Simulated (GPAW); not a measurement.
# free-standing square Fe monolayer, spacing 2.52 A: exchange couplings by hand from total energies

Aim: get Heisenberg couplings of free-standing square Fe monolayer, spacing 2.52 A from the energies of collinear orders, with pencil and paper, and test them on an order left out of the fit.

Calculated with GPAW 26.7.0; LDA; plane waves with GPAW's PAW setups, scalar-relativistic.

### Step 1. The starting structure

The cell holds 1 atom: 1 Fe. Its edges and angles: a = 2.520 Å, b = 2.520 Å, c = 14.000 Å, α = 90.0°, β = 90.0°, γ = 90.0°. model lattice. Vacuum lies along c.

### Step 2. The parallel order

All energies count from this run.

order1.py reads:

```python
import json
import numpy as np
from ase import Atoms
from ase.parallel import paropen, parprint
from gpaw import GPAW

atoms = Atoms(['Fe'],
    cell=[[2.52, 0.0, 0.0],
         [0.0, 2.52, 0.0],
         [0.0, 0.0, 14.0]],
    scaled_positions=[[0.0, 0.0, 0.5]],
    pbc=True,
    magmoms=[2.8])
atoms.calc = GPAW(mode={'name': 'pw', 'ecut': 550},
    xc='LDA',
    kpts={'size': (10, 10, 1), 'gamma': True},
    occupations={'name': 'fermi-dirac', 'width': 0.05},
    convergence={'density': 1e-05, 'energy': 1e-05},
    maxiter=200,
    symmetry={'tolerance': 1e-4},
    txt='order1.txt')
e = atoms.get_potential_energy(force_consistent=True)
res = {'free_energy': e, 'energy_sigma0': atoms.get_potential_energy(), 'fermi_energy': atoms.calc.get_fermi_level()}
res['moments'] = atoms.get_magnetic_moments().tolist()
res['total'] = atoms.get_magnetic_moment()
parprint('site moments (muB):', np.round(res['moments'], 3))
parprint(f"total moment: {res['total']:.3f} muB")
parprint(f'free energy: {e:.6f} eV')
atoms.calc.write('order1.gpw')
with paropen('results.json', 'w') as f:
    json.dump(res, f)
```

Run with:

```bash
OMP_NUM_THREADS=1 mpirun -n 2 gpaw python order1.py > order1.log
```

The log of the run:

```text
site moments (muB): [2.877]
total moment: 3.077 muB
free energy: -7.437675 eV

--- order1.txt ---
Input parameters:
  mode=PW(ecut=550),
  convergence={'density': 1e-05, 'energy': 1e-05},
  kpts=MonkhorstPack(size=(10, 10, 1), gamma=True),
  maxiter=200,
  occupations=Occupations(name='fermi-dirac', width=0.05),
  symmetry=Symmetry(tolerance=0.0001),
  xc=XC(name='LDA')

Diagonalizing LCAO Hamiltonian
[...]
|          3 |        -4.022 |     1.000 |        -2.032 |     0.000 |
|          4 |        -4.022 |     1.000 |        -1.235 |     0.000 |
|          5 |        -3.471 |     1.000 |        -1.235 |     0.000 |
|          6 |        -2.405 |     0.009 |        -0.470 |     0.000 |
|          7 |         1.489 |     0.000 |         1.614 |     0.000 |
|          8 |         2.593 |     0.000 |         2.647 |     0.000 |

No gap
No difference between direct/indirect transitions

[key lines of the parts left out:]
Free energy:      -7.437675
Converged in 19 steps
dipole moment: (-6.138039, -6.138039, -0.000070)  # |e|*Ang
Fermi level: -2.639
```

The job ended after 11 s (2 MPI ranks of Intel Xeon 6975P-C (Granite Rapids), shared host; peak memory 0.4 GiB; 22 s of CPU time).

Spin moment in the augmentation sphere by atom:

| atom | spin moment in the augmentation sphere (μB) |
| --- | --- |
| Fe1 | 2.88 |

Read from the output:

```
magnetization : 3.077 μB
final state   : ferromagnetic
```

After 19 cycles the largest moment stands at 2.88 μB.

### Step 3. The orders used for the fit

The other orders were run with the same settings, on meshes that hold the same points. Free energies (smearing 0.05 eV, its entropy term included) are divided by the number of Fe atoms; q is in fractions of the reciprocal vectors of the first run's cell.

| order | atoms | mesh | free energy (eV) | eV per Fe | largest moment (μB) |
| --- | --- | --- | --- | --- | --- |
| F + | 1 | 10×10×1 | -7.4377 | -7.4377 | 2.88 |
| AF q=(0,1/2,0) +- | 2 | 10×5×1 | -14.5089 | -7.2545 | 2.67 |

### Step 4. Counting neighbours

With E = −Σ J e_i·e_j over ordered pairs of unit vectors, turning a neighbour from parallel to opposed costs 2J a Fe atom. So an order lies 2 Σ n J over the parallel one, n being the opposed neighbours in each shell.

| shell | distance (Å) | neighbours | opposed in AF q=(0,1/2,0) +- | opposed in AF q=(1/2,1/2,0) +- |
| --- | --- | --- | --- | --- |
| J1 | 2.52 | 4 | 2 | 4 |
| J2 | 3.56 | 4 | 4 | 0 |

Only J1 is kept.

### Step 5. Solving

```
2 × 2 × J1 = +183.21 meV    (AF q=(0,1/2,0) +-)
J1 = +45.80 meV
```

### Step 6. The test

The couplings now give the orders that were left out:

```
2 × 4 × (+45.80) = +366.40 meV    (AF q=(1/2,1/2,0) +-)
```

The runs themselves:

| order | atoms | mesh | free energy (eV) | eV per Fe | largest moment (μB) | over the parallel order (meV) | foretold (meV) |
| --- | --- | --- | --- | --- | --- | --- | --- |
| AF q=(1/2,1/2,0) +- | 2 | 5×10×1 | -14.2037 | -7.1019 | 2.63 | +335.80 | +366.40 |

### Step 7. What came out

| Property | Result |
| --- | --- |
| J1 (Fe–Fe at 2.52 Å) | 45.8 meV |
| largest miss on the orders left out | 31 meV |

What this shows: The model misses the order left out by 31 meV, 9.1 % of the span of the orders, so it holds on this test. The first dropped shell that the test feels is J2 at 3.56 Å. The site moments spread by 8.7 % over the orders, so moments are not rigid and part of the miss lies outside a spin model. In a metal couplings reach far, and the mesh was not tested. The couplings are effective ones: further shells with opposed neighbours are folded into them or show in the miss. No mean-field temperature is given: it needs a model that holds, an unfrustrated order and couplings in all three dimensions.

[Logs and program files are shortened in this print: banners, set-up blocks, solver, clock and traceback lines can be left out without a mark of their own.]

[Logs are printed without paths, hosts, clocks, repeated set-up lines and the standing remarks that a program may print on its own settings, such as how far it seeks lower states.]

[Hosts, paths, dates, database ids (printed as entryN), source tags and the programs' standing remarks are cut or masked in the printed files.]

[Where a cell is said to come from a database of computed structures, the database is the Materials Project.]
